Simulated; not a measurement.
# Structural relaxation of rutile SnO2, size series (96 atoms), part 2 of 2

Aim: bring rutile SnO2, size series (96 atoms) to a nearby minimum of the energy and see what moves.

Kohn-Sham DFT, RPBE, PAW (set soft_2), plane waves.

The cell: 32 Sn and 64 O. The Brillouin zone is sampled at Γ only, in a cell whose shortest periodic width is 9 Å.

So far. Step 3 (Relaxation): The relaxation changed the energy by -0.977 meV/atom, and atoms moved by 0.009 Å r.m.s., 0.011 Å at most.

## Step 5: Single point at the relaxed geometry

One more single point at the end of the walk gives the fuller output and checks the residual forces.

input.yaml reads:

```yaml
crystal:
  lattice:
    - [9.474, 0.0, 0.0]
    - [0.0, 9.474, 0.0]
    - [0.0, 0.0, 12.744]
  atoms:
    - { symbol: Sn, position: [1.0, 1.0, 1.0] }
    - { symbol: Sn, position: [0.25, 0.25, 0.125] }
    - { symbol: O, position: [0.15269, 0.15269, 1.0] }
    - { symbol: O, position: [0.34731, 0.34731, 1.0] }
    [... 86 atom lines left out ...]
    - { symbol: Sn, position: [0.5, 0.5, 0.75] }
    - { symbol: Sn, position: [0.75, 0.75, 0.875] }
    - { symbol: O, position: [0.65269, 0.65269, 0.75] }
    - { symbol: O, position: [0.84731, 0.84731, 0.75] }
    - { symbol: O, position: [0.59731, 0.90269, 0.875] }
    - { symbol: O, position: [0.90269, 0.59731, 0.875] }
kpoints:
  mp_grid: { grid: [1, 1, 1] }
hamiltonian:
  xc: rpbe
scf:
  occupations: { method: fixed }
output:
  forces: true
  stress: true
  populations: true
  dos:
    method: { smearing: { sigma: 0.1 } }
    de: 0.1
    projected: { site_lists: { O: [O], Sn: [Sn] } }
  eigenvalues: true
  write_density: true
  write_potential: true
  volumetric_format: npy
  elf: true
```

The run is started by

```
$ dft run input.yaml --threads 4 --pin off --max-ram 8192MiB --backend cpu --events-out ev --progress --plain --runs-dir out
```

Numbers of over 12 decimals in the logs are rounded to 6 here.

The program printed:

```text
[...]
Crystal: 96 atoms, lattice volume = 1143.859 Å³
Basis set: ecut = 420 eV, 22419 PW (Γ), exchange–correlation on 128×128×180 points (8 copies of the dense FFT grid, shifted against one another)
Bands: 512, of which v1, the nominal top of the filled ones, is band 416 counted from 1 (415 counted from 0)
Symmetry: 256 space group operations
[...]
k-points: 1
[...]
SCF iter   1: F=—  HF=-229467.207260 eV  |F-HF|=—  |Δ(HF+E_count)|=         —  Δρ=4.76e-3  dr2=1.98e-1  ethr=1.77e-3  ⟨swp⟩=4.0  Hψ=1873  notcnv=0  defer=93
[...]
SCF iter   7: F=-229467.189760 eV  HF=-229467.189760 eV  |F-HF|=4.11e-8  |Δ(HF+E_count)|=   1.14e-6  Δρ=1.72e-6  dr2=3.26e-8  ethr=1.20e-11  ⟨swp⟩=19.0  Hψ=4212  notcnv=0
SCF 1 converged in 7 iterations: F = -229467.189760 eV  dr2 = 3.26e-8
[...]
SCF converged after 7 iterations
Free energy (F): -229467.189760 eV
[...]
Internal energy: -229467.189760 eV  (E = F + TS)
E sigma→0 (E₀):  -229467.189760 eV
Fermi energy:    9.694443 eV
[...]
--- Forces (eV/Å), atoms counted from 1 ---
  atom   1  Sn    -0.00000000     0.00000000    -0.00000000
  atom   2  Sn    -0.00000000    -0.00000000    -0.00000000
  atom   3  O     -0.00028037    -0.00028037    -0.00000000
  atom   4  O      0.00028037     0.00028037     0.00000000
  atom   5  O      0.00028037    -0.00028037    -0.00000000
  atom   6  O     -0.00028037     0.00028037    -0.00000000
  atom   7  Sn     0.00000000     0.00000000    -0.00000000
  atom   8  Sn     0.00000000    -0.00000000    -0.00000000
  atom   9  O     -0.00028037    -0.00028037    -0.00000000
  atom  10  O      0.00028037     0.00028037     0.00000000
  atom  11  O      0.00028037    -0.00028037    -0.00000000
  atom  12  O     -0.00028037     0.00028037    -0.00000000
  atom  13  Sn     0.00000000     0.00000000    -0.00000000
  atom  14  Sn     0.00000000    -0.00000000    -0.00000000
[...]
atom  95  O      0.00028037    -0.00028037     0.00000000
  atom  96  O     -0.00028037     0.00028037     0.00000000
  max |Σ_I F_I| component: 2.98e-18 eV/Å
--- Stress (GPa, compression-positive) ---
       14.173526      -0.000000       0.000000
        0.000000      14.173526      -0.000000
       -0.000000      -0.000000      16.297293
  P = ⅓ Tr σ = 14.8814 GPa (148.814 kbar)
--- Band table (eV) ---
[...]
--- Löwdin populations: 96 sites ---
  site symbol       q [e]
     0     Sn     12.2206
     1     Sn     12.2206
     2      O      6.8235
[...]
95      O      6.8235
  spilling = 0.005096 (of n_electrons = 832.000000)
```

It took 22 s on 4 threads of Arm Neoverse V2, shared host; peak memory 1.7 GiB; 85 s of CPU time.

Numbers from this run:

| Quantity | Value |
| --- | --- |
| free energy | -229467.1898 eV |
| free energy per atom | -2390.2832 eV/atom |
| SCF cycles | 7 |
| pressure | 14.88 GPa |
| r.m.s. force component | 0.00019 eV/Å |
| longest force | 0.0004 eV/Å |
| Fermi energy | 9.694 eV |
| gap (highest filled to lowest empty level) | 1.334 eV |
| spilling of the projection | 0.005096 |

Löwdin charges by element (they lack the spilled electrons, 0.044 e an atom on average):

| element | coordination | atoms | mean charge (e) | spread | least | most |
| --- | --- | --- | --- | --- | --- | --- |
| O | all | 64 | -0.824 | 0 | -0.824 | -0.824 |
| Sn | all | 32 | 1.78 | 0 | 1.78 | 1.78 |

States in the cell by windows of 1 eV, zero at the Fermi level; the larger projections on atomic orbitals stand beside the total:

| from (eV) | to (eV) | total | O p | Sn s | Sn p |
| --- | --- | --- | --- | --- | --- |
| -14 | -9 | 0.0 | 0.0 | 0.0 | 0.0 |
| -9 | -8 | 4.9 | 2.8 | 1.9 | 0.0 |
| -8 | -7 | 8.8 | 5.2 | 3.2 | 0.3 |
| -7 | -6 | 40.3 | 24.2 | 11.7 | 1.6 |
| -6 | -5 | 17.1 | 12.0 | 1.1 | 2.9 |
| -5 | -4 | 36.8 | 27.9 | 1.4 | 6.7 |
| -4 | -3 | 58.4 | 46.9 | 0.1 | 9.0 |
| -3 | -2 | 53.9 | 45.7 | 0.8 | 4.4 |
| -2 | -1 | 84.1 | 80.0 | 0.2 | 1.3 |
| -1 | 0 | 78.2 | 76.6 | 0.0 | 0.4 |
| 0 | 1 | 1.5 | 1.5 | 0.0 | 0.0 |
| 1 | 2 | 2.0 | 0.1 | 1.3 | 0.0 |
| 2 | 3 | 0.0 | 0.0 | 0.0 | 0.0 |
| 3 | 4 | 3.5 | 1.1 | 1.5 | 0.2 |
| 4 | 5 | 12.9 | 3.8 | 5.5 | 1.5 |

With fixed occupations the program's Fermi level is the highest filled level; weight inside the gap is the broadening of levels at its edges.

Between -22 and -14 eV lie 448 more states.

The levels nearest the highest filled one (over half full), pooled over k-points and spins:

| level less the highest filled one (eV) | occupation |
| --- | --- |
| -0.620 | 2 |
| -0.620 | 2 |
| -0.620 | 2 |
| -0.496 | 2 |
| -0.496 | 2 |
| 0 | 2 |
| 1.33 | 0 |
| 3.88 | 0 |
| 3.88 | 0 |
| 4.53 | 0 |
| 4.53 | 0 |
| 4.53 | 0 |

ELF in the ab plane at fractional z = 0.000, with atoms of Sn and O within 0.2 Å of it. It is the smooth field of the valence electrons, not physical close to the nuclei.

Values, 13 rows by 16 columns, each cell a mean:
```
0.09 0.18 0.07 0.04 0.35 0.54 0.33 0.12 0.09 0.18 0.07 0.04 0.35 0.54 0.33 0.12
0.13 0.08 0.03 0.14 0.75 0.64 0.74 0.35 0.13 0.08 0.03 0.14 0.75 0.64 0.74 0.35
0.03 0.08 0.14 0.11 0.51 0.69 0.80 0.40 0.03 0.08 0.14 0.11 0.51 0.69 0.80 0.40
0.15 0.67 0.74 0.53 0.15 0.25 0.24 0.05 0.15 0.67 0.74 0.53 0.15 0.25 0.24 0.05
0.23 0.76 0.54 0.78 0.34 0.03 0.04 0.08 0.23 0.76 0.54 0.78 0.34 0.03 0.04 0.08
0.13 0.33 0.65 0.62 0.16 0.03 0.14 0.16 0.13 0.33 0.65 0.62 0.16 0.03 0.14 0.16
0.01 0.18 0.11 0.05 0.09 0.20 0.19 0.06 0.01 0.18 0.11 0.05 0.09 0.20 0.19 0.06
0.17 0.14 0.05 0.09 0.64 0.77 0.60 0.22 0.17 0.14 0.05 0.09 0.64 0.77 0.60 0.22
0.06 0.04 0.03 0.14 0.70 0.56 0.78 0.45 0.06 0.04 0.03 0.14 0.70 0.56 0.78 0.45
0.05 0.35 0.48 0.25 0.25 0.59 0.61 0.21 0.05 0.35 0.48 0.25 0.25 0.59 0.61 0.21
0.24 0.79 0.62 0.71 0.25 0.05 0.04 0.03 0.24 0.79 0.62 0.71 0.25 0.05 0.04 0.03
0.19 0.58 0.71 0.79 0.30 0.03 0.08 0.16 0.19 0.58 0.71 0.79 0.30 0.03 0.08 0.16
0.04 0.19 0.32 0.27 0.05 0.05 0.17 0.09 0.04 0.19 0.32 0.27 0.05 0.05 0.17 0.09
```
Columns run along a (9.5 Å), rows up along b (9.5 Å). Atoms in or near the plane, at fractional coordinates: Sn at (0.00, 0.00), O at (0.15, 0.15), O at (0.35, 0.35), Sn at (0.00, 0.50), O at (0.15, 0.65), O at (0.35, 0.85), Sn at (0.50, 0.00), O at (0.65, 0.15), O at (0.85, 0.35), Sn at (0.50, 0.50), O at (0.65, 0.65), O at (0.85, 0.85).

Valence density in the ab plane at fractional z = 0.000, with atoms of Sn and O within 0.2 Å of it. It is the smooth field of the valence electrons, not physical close to the nuclei.

Ten steps, logarithmic in the rise over the least value, from '0' (0 e/Å³) to '9' (14 e/Å³), each cell a mean:
```
974100001124798631000012368
542100013443455310001244345
211000136764322100002577632
000000147875210000013688641
000000135764100000012467531
001122123332000012211233210
013454211110000245532111000
025786420000001368753100000
125787410000012368863100001
334565310001233346542000123
764322100013677533210000247
985210000014899631000001369
974100001124798631000012368
542100013443455310001244345
211000136764322100002577632
000000147875210000013688641
000000135764100000012467531
001122123332000012211233210
013454211110000245532111000
025786420000001368753100000
125787410000012368863100001
334565310001233346542000123
764322100013677533210000247
985210000014899631000001369
```
Columns run along a (9.5 Å), rows up along b (9.5 Å). Atoms in or near the plane, at fractional coordinates: Sn at (0.00, 0.00), O at (0.15, 0.15), O at (0.35, 0.35), Sn at (0.00, 0.50), O at (0.15, 0.65), O at (0.35, 0.85), Sn at (0.50, 0.00), O at (0.65, 0.15), O at (0.85, 0.35), Sn at (0.50, 0.50), O at (0.65, 0.65), O at (0.85, 0.85).

Mean Löwdin charges: O -0.82, Sn +1.78 e (they miss 0.51 % of the electrons, so they add up to more than the cell's charge). The largest share in the top eV of filled states is O p (99 % of the projected weight), and in the lowest eV of empty states Sn s (65 % of the projected weight).

The surroundings of O39, picked at random, nearest first, numbered as they follow in the input and with coordinates relative to it.

| atom | x | y | z | distance (Å) | bonds | Löwdin charge (e) |
| --- | --- | --- | --- | --- | --- | --- |
| O39 | 0.00 | 0.00 | 0.00 | 0.00 | 3 | -0.82 |
| Sn37 | -1.45 | -1.45 | 0.00 | 2.05 | 6 | 1.78 |
| Sn32 | 0.92 | 0.92 | -1.59 | 2.06 | 6 | 1.78 |
| Sn38 | 0.92 | 0.92 | 1.59 | 2.06 | 6 | 1.78 |
| O40 | 1.84 | 1.84 | 0.00 | 2.61 | 3 | -0.82 |
| O35 | -0.52 | 2.37 | -1.59 | 2.90 | 3 | -0.82 |
| O41 | -0.52 | 2.37 | 1.59 | 2.90 | 3 | -0.82 |
| O36 | 2.37 | -0.52 | -1.59 | 2.90 | 3 | -0.82 |
| O42 | 2.37 | -0.52 | 1.59 | 2.90 | 3 | -0.82 |
| O11 | -0.52 | -2.37 | -1.59 | 2.90 | 3 | -0.82 |
| O17 | -0.52 | -2.37 | 1.59 | 2.90 | 3 | -0.82 |
| O84 | -2.37 | -0.52 | -1.59 | 2.90 | 3 | -0.82 |
| O90 | -2.37 | -0.52 | 1.59 | 2.90 | 3 | -0.82 |

The column of bonds counts only the pairs O-Sn within 2.48 Å; other neighbours, such as metal atoms beside each other in a compound, aren't counted, and periodic images can show an atom twice.

## Step 6: What came out

```yaml
energy_change_in_the_relaxation: -0.977 meV/atom
r_m_s_displacement: 0.009 Å
largest_displacement: 0.011 Å
free_energy_per_atom: -2390.2832 eV/atom
density: 7.001 g/cm³
pressure: 14.88 GPa
r_m_s_force_component: 0.00019 eV/Å
spacing_of_highest_filled_and_lowest_empty_level: 1.334 eV
wall_time_of_the_3_dft_runs: 73 s
```

In words: Relaxation lowers the energy by 0.977 meV/atom and moves atoms by 0.009 Å r.m.s.; the r.m.s. force component goes from 0.13 to 1.9e-4 eV/Å, the pressure goes from 15 to 15 GPa, and the gap from 1.37 to 1.33 eV. By the final cutoffs no bond was broken or made. From the first step to the last the energy fell by 0.094 eV, and the largest move was 0.011 Å (O4, with 63 other atoms within 2 % of it). With the cutoffs above, all O atoms have 3 and all Sn atoms have 6 bonded neighbours. The highest filled and lowest empty levels differ by 1.33 eV at Γ alone; the mesh holds the band edges only if they fold onto it, so the gap at this level can be narrower or closed, while semilocal functionals tend to narrow gaps against experiment.

**Limits.** The pressure of 15 GPa says that the cell would expand at this level of theory.

[Logs are printed without paths, hosts, clocks, repeated set-up lines and the standing remarks that a program may print on its own settings, such as how far it seeks lower states.]

[Hosts, paths, dates, database ids (printed as entryN), source tags and the programs' standing remarks are cut or masked in the printed files.]
